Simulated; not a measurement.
# 5-layer 1T-CaCl2 (AA) in a perpendicular field, part 3 of 3

Wanted: the out-of-plane response of the 5-layer 1T-CaCl2 (AA). A positive field points along +c.

Plane-wave DFT, PBE-D3(BJ), built-in PAW.

So far. Step 5 (Single point, field -0.1 V/Å): The dipole is -0.141 e·Å, and the gap 4.752 eV. Step 6 (Atoms held, field 0.2 V/Å): The dipole is 0.281 e·Å, and the gap 3.927 eV.

## (7) Atoms held, field 0.3 V/Å

Contents of input.yaml:

```yaml
crystal:
  lattice:
    - [4.0768658038, 0.0, 0.0]
    - [-2.0384329019, 3.5306693539, 0.0]
    - [0.0, 0.0, 43.8020785178]
  atoms:
    - { symbol: Cl, position: [0.6666666667, 0.3333333333, 0.2054697015] }
    - { symbol: Ca, position: [0.0, 0.0, 0.2377655758] }
    - { symbol: Cl, position: [0.3333333333, 0.6666666667, 0.2698719587] }
    - { symbol: Cl, position: [0.6666666667, 0.3333333333, 0.3369455303] }
    - { symbol: Ca, position: [0.0, 0.0, 0.3690177121] }
    - { symbol: Cl, position: [0.3333333333, 0.6666666667, 0.4010850406] }
    - { symbol: Cl, position: [0.6666666667, 0.3333333333, 0.4679334081] }
    - { symbol: Ca, position: [0.0, 0.0, 0.5] }
    - { symbol: Cl, position: [0.3333333333, 0.6666666667, 0.5320665919] }
    - { symbol: Cl, position: [0.6666666667, 0.3333333333, 0.5989149594] }
    - { symbol: Ca, position: [0.0, 0.0, 0.6309822879] }
    - { symbol: Cl, position: [0.3333333333, 0.6666666667, 0.6630544697] }
    - { symbol: Cl, position: [0.6666666667, 0.3333333333, 0.7301280413] }
    - { symbol: Ca, position: [0.0, 0.0, 0.7622344242] }
    - { symbol: Cl, position: [0.3333333333, 0.6666666667, 0.7945302985] }
kpoints:
  mp_grid: { grid: [12, 12, 1] }
  band_path:
    path: [[0, 0, 0], [0.5, 0, 0], [0.33333333, 0.33333333, 0], [0, 0, 0]]
    npoints: 16
hamiltonian:
  xc: pbe
  dispersion: d3bj
scf:
  occupations: { method: fermi_dirac, width: 0.02585 }
  convergence: { dr2_threshold: 1.0e-10 }
efield:
  axis: 3
  dipole_correction: true
  ramp_position: 0.9691
  ramp_width: 0.0617
  amplitude: 0.3
output:
  write_potential: true
  write_density: true
  volumetric_format: npy
```

On the command line:

```sh
dft run input.yaml --threads 4 --pin off --max-ram 8192MiB --backend cpu --events-out ev --progress --plain --runs-dir out
```

Numbers of over 12 decimals in the logs are rounded to 6 here.

Log:

```text
[...]
Crystal: 15 atoms, lattice volume = 630.490 Å³
Basis set: ecut = 420 eV, 12291 PW (Γ)
Bands: 75, of which v1, the nominal top of the filled ones, is band 60 counted from 1 (59 counted from 0)
Symmetry: 6 space group operations
k-points: 19 of 144 (time reversal used)
[...]
k-point 0: bands = [... 56 lower, -1.1825, -0.5600, -0.5600, -0.4808, 2.9837, 3.3518, 3.3518, 3.6966, ... 11 higher]
  k-point 1: bands = [... 56 lower, -1.1228, -0.6696, -0.5904, -0.4497, 3.1198, 3.3019, 3.4279, 3.7494, ... 11 higher]
  k-point 2: bands = [... 56 lower, -1.1205, -0.8715, -0.6718, -0.4262, 3.0881, 3.5563, 3.6357, 3.7415, ... 11 higher]
  k-point 18: bands = [... 56 lower, -1.4230, -1.0867, -0.9757, -0.8181, 3.5678, 3.8089, 3.8173, 4.2327, ... 11 higher]
[key lines of the parts left out:]
SCF converged after 11 iterations
Free energy (F): -19918.218814 eV
Fermi energy:    1.124594 eV
Dipole field:    D = 0.121156 V/Å  (p = 0.422146 e·Å, saw-weighted, corrected)
```

Wall time 2.4 min (4 threads of Arm Neoverse N1, shared host); peak memory 2 GiB; 9.4 min of CPU time.

The dipole is 0.422 e·Å, and the gap 3.057 eV.

## (8) Response, atoms held

This step: plane-wave DFT, PBE-D3(BJ), built-in PAW; response to a field along the normal, atoms held.

The dipoles give the slope, and the difference of two potentials shows where the field is screened.

Numbers from this step:

```
equivalent conductor thickness p/(ε₀AE) : 17.69 Å
distance between the outer atoms        : 25.80 Å
```

The dipole of the cell by applied field:

```
applied field (V/Å)  dipole of the cell (e·Å)
             -0.100                    -0.141
              0.000                         0
              0.100                     0.141
              0.200                     0.281
              0.300                     0.422
```

The local field over applied field oscillates, so the rows of the table below give means over windows of 5.69 Å about each position, cut where the curve ends. Its maxima inside the range that stand out by 2 % of the span (Å: value): 13.3: 0.498, 19.0: 0.495, 24.8: 0.495, 30.5: 0.498. Its minima: 10.4: 0.284, 16.2: 0.286, 21.9: 0.286, 27.6: 0.286, 33.4: 0.284.

Local field over the applied field, running mean. From the potentials at -0.1 and 0.1 V/Å; running mean over 2.8 Å. Local field over applied field against z; means over each step:

z (Å), local field over applied field and a bar from the least value:
```
     6.93      0.762 ##############################
    12.62      0.388 
    18.31      0.388 
    24.00      0.388 
    29.69      0.389 
    35.38      0.578 ###############
```

The induced electron density oscillates, so the rows of the table below give means over windows of 2.77 Å about each position, cut where the curve ends. Its maxima inside the range that stand out by 2 % of the span (Å: e/Å³ per V/Å): 8.2: 0.00334, 11.0: 9.9e-4, 14.0: 0.00290, 16.8: 0.00101, 19.7: 0.00289, 22.5: 0.00100, 25.4: 0.00286, 28.2: 9.8e-4, 31.2: 0.00289, 34.0: 0.00108. Its minima: 9.8: -0.00108, 12.6: -0.00289, 15.6: -9.8e-4, 18.4: -0.00286, 21.3: -0.00100, 24.1: -0.00289, 27.0: -0.00101, 29.8: -0.00290, 32.9: -9.9e-4, 35.6: -0.00334.

Electrons, planar mean, per unit field. The induced electron density by z; means over each step:

z (Å), induced electron density (e/Å³ per V/Å) and a bar from the least value:
```
     5.47    0.00007 ################
     8.24    0.00142 ##############################
    11.01   -0.00030 ############
    13.78    0.00033 ###################
    16.55   -0.00017 ##############
    19.32    0.00018 #################
    22.09   -0.00007 ###############
    24.86    0.00005 ################
    27.63    0.00000 ################
    30.40   -0.00007 ###############
    33.17    0.00010 #################
    35.94   -0.00152 
    38.71   -0.00004 ###############
```

The smaller of the gaps on the path and on the k-mesh, counted as 0 under 0.03 eV; in a wide-gap layer a fall can come from a state in the tilted vacuum. The gap by applied field:

```csv
applied field (V/Å),gap (eV)
-0.100,4.75
0.000,5.30
0.100,4.75
0.200,3.93
0.300,3.06
```

By hand: between -0.1 and 0.1 V/Å the dipole changes by 0.2814 e·Å, a slope of 1.407 e·Å²/V. A perfect conductor of thickness t has p = ε₀AEt, so t = 180.95 × 1.407 / 14.394 = 17.69 Å (e/ε₀ = 180.95 V·Å, A in Å²).

The induced dipole is that of a conductor 17.69 Å thick.

## (9) Results

```
gap without field                          : 5.30 eV
ionisation energy, upper face              : 7.88 eV
electron affinity, upper face              : 2.58 eV
equivalent conductor thickness, atoms held : 17.7 Å
```

In words: The induced dipole equals that of a perfect conductor 17.69 Å thick, while the outer atoms lie 25.80 Å apart; an out-of-plane ε follows only once a thickness t is chosen, by 1 − 1/ε = 17.69 Å / t. The gap goes from 5.30 eV to 3.06 eV at 0.3 V/Å. In a field the lowest empty level of a wide-gap layer can be a state in the vacuum, whose place depends on the cell. With the field reversed the gap is 4.75 eV at -0.1 V/Å. Semilocal functionals give gaps that are too small, and excitons are not included. Atoms moved by up to 1.4 Å in the relaxation, so the end structure is to be read from its coordinates and not from the name.

[Logs are printed without paths, hosts, clocks, repeated set-up lines and the standing remarks that a program may print on its own settings, such as how far it seeks lower states.]

[Hosts, paths, dates, database ids (printed as entryN), source tags and the programs' standing remarks are cut or masked in the printed files.]

[Maps of the electrostatic potential energy from the program leave out the sawtooth potential of an applied field or a dipole correction, so their vacuum need not be flat; planar profiles and work functions include it.]
